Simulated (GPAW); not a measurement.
An input for GPAW 26.7.0 (YSb (honeycomb monolayer)):

```python
import json
import numpy as np
from gpaw.mpi import world
from gpaw import GPAW

calc = GPAW('gs.gpw').fixed_density(kpts={'size': (9, 9, 1), 'gamma': True},
    nbands=92,
    convergence={'bands': 79},
    txt='nscf.txt')
calc.write('full.gpw', mode='all')
res = {}
kpts = calc.get_ibz_k_points()
res['kpts'] = kpts
res['eigenvalues'] = [calc.get_eigenvalues(kpt=k) for k in range(len(kpts))]
res['n_electrons'] = calc.get_number_of_electrons()

if world.rank == 0:
    with open('result.json', 'w') as f:
        json.dump(res, f, default=lambda x: x.tolist())
```

```sh
mpirun -n 8 gpaw python run.py
```

The stored states that it reads are on a 9×9×1 mesh. The cell holds 2 atoms: 1 Y and 1 Sb. Its edges and angles: a = 5.052 Å, b = 5.052 Å, c = 11.400 Å, α = 90.0°, β = 90.0°, γ = 120.0°. Vacuum lies along c.

Question: How long will it take on 8 MPI ranks of Arm Neoverse V2, shared host, and how much memory?

It took 17 s; on shared hardware allow 8.4 s to 34 s. Peak host memory was 1.6 GiB.

[Paths, hosts, dates, memory and timing lines, banners, echoed tables and standing remarks are left out of the program output.]

[Logs are printed without paths, hosts, clocks, repeated set-up lines and the standing remarks that a program may print on its own settings, such as how far it seeks lower states.]

[Runs of the session that timed out or met a known fault of the program may be left out.]

[Hosts, paths, dates, database ids (printed as entryN), source tags and the programs' standing remarks are cut or masked in the printed files.]
